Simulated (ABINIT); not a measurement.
Computed results, one entry a study.

## LiPbF3 (Pm-3m): phonons by linear response

The structure is cubic, space group Pm-3m (No. 221). Conventional cell: a = 4.676 Å, b = 4.676 Å, c = 4.676 Å, α = 90.00°, β = 90.00°, γ = 90.00°. Li has 12 F at 3.31 Å nearest. Nearest to Pb lie 6 F at 2.34 Å. F has 2 Pb at 2.34 Å nearest. Farther neighbours and most contacts between anions are not listed.

- method: DFT LDA, scalar-relativistic, plane waves, PseudoDojo norm-conserving pseudopotentials
- program: ABINIT 10.8.3
- settings of one run: cutoff 34 Ha, 4×4×4 k-mesh, nonlocal form spherical harmonics, methfessel-paxton occupations, smearing width 0.01 Ha, tolvrs 1.00e-10, 2×2×2 q-mesh
- notes: The structure was built from a prototype and need not be the compound’s stable phase. The program’s warnings: ASR/=0 not allowed with q/=0 => ASR reset to 0 locally 
. The base run prints -1.7 GPa, mostly the error of a finite basis; the relaxation, with a smoothed and higher cutoff, had brought the cell to rest. An error of this size shows a cutoff that is short for these files. A gap of 1.4 eV stands on the final mesh although smearing was kept, so ε∞, Born charges and the LO-TO term are missing. The most unstable solved mode lies at the zone centre, but modes at other wavevectors are imaginary too, so the distortion may enlarge the cell. These are harmonic frequencies at zero temperature: anharmonic shifts and linewidths and thermal expansion are left out. Spin-orbit coupling is left out, which can matter for the heavy elements here. In a metal the frequencies hang on the k mesh and the smearing, most of all near Kohn anomalies.
- space group after relaxation: Pm-3m
- volume per atom: 20.4 Å³
- gap on the k-mesh: 1.42 eV
- highest optical zone-centre mode (no LO-TO term): 252.4 cm⁻¹
- lowest optical zone-centre mode: -219.1 cm⁻¹
- q mesh: 2×2×2
- lowest mode on the q mesh (acoustic ones at the zone centre apart): -219.1 cm⁻¹
- imaginary modes on the q mesh: yes

LiPbF3 (Pm-3m) is unstable: a mode solved on the 2×2×2 mesh is imaginary, 219i cm⁻¹; its spectrum reaches 460 cm⁻¹. At the LDA level the optical modes of LiPbF3 (Pm-3m) at the zone centre run from 219i to 252 cm⁻¹, so the structure is a saddle point, with 6 modes beyond 10i cm⁻¹ there.

Measured cost of this study's runs, whether or not they are used above (ABINIT, LDA, LiPbF3, 5 atoms), on shared hosts:

| run | k-mesh | cutoff | q-mesh | hardware | runs | wall time |
| --- | --- | --- | --- | --- | --- | --- |
| single point | 6×6×6 | 34 Ha | – | 4 MPI ranks of Arm Neoverse V2 | 2 | 17 to 45 s each |
| relax cell and atoms | 4×4×4 | 34 Ha | – | 4 MPI ranks of Arm Neoverse V2 | 2 | 1.8 to 1.9 min each |
| relax cell and atoms | 6×6×6 | 42 Ha | – | 4 MPI ranks of Arm Neoverse V2 | 1 | 3.1 min |
| zone-centre linear response | 6×6×6 | 34 Ha | – | 4 MPI ranks of Arm Neoverse V2 | 1 | 5.9 min |
| zone-centre analysis | 6×6×6 | 34 Ha | – | 1 thread of Arm Neoverse V2 | 1 | 0.52 s |
| single point | 4×4×4 | 34 Ha | – | 4 MPI ranks of Arm Neoverse V2 | 1 | 26 s |
| zone-centre linear response | 4×4×4 | 34 Ha | – | 4 MPI ranks of Arm Neoverse V2 | 1 | 2.6 min |
| phonons by linear response | 4×4×4 | 34 Ha | 2×2×2 | 4 MPI ranks of Arm Neoverse V2 | 1 | 31 min |
| phonon dispersion | 4×4×4 | 34 Ha | 2×2×2 | 1 thread of Arm Neoverse V2 | 1 | 0.53 s |
| phonon density of states | 4×4×4 | 34 Ha | 2×2×2 | 1 thread of Arm Neoverse V2 | 1 | 0.94 s |

Each time is that of one step. Some steps read the files of earlier runs, which need not all be listed here.

[Hosts, paths, dates, database ids (printed as entryN), source tags and the programs' standing remarks are cut or masked in the printed files.]
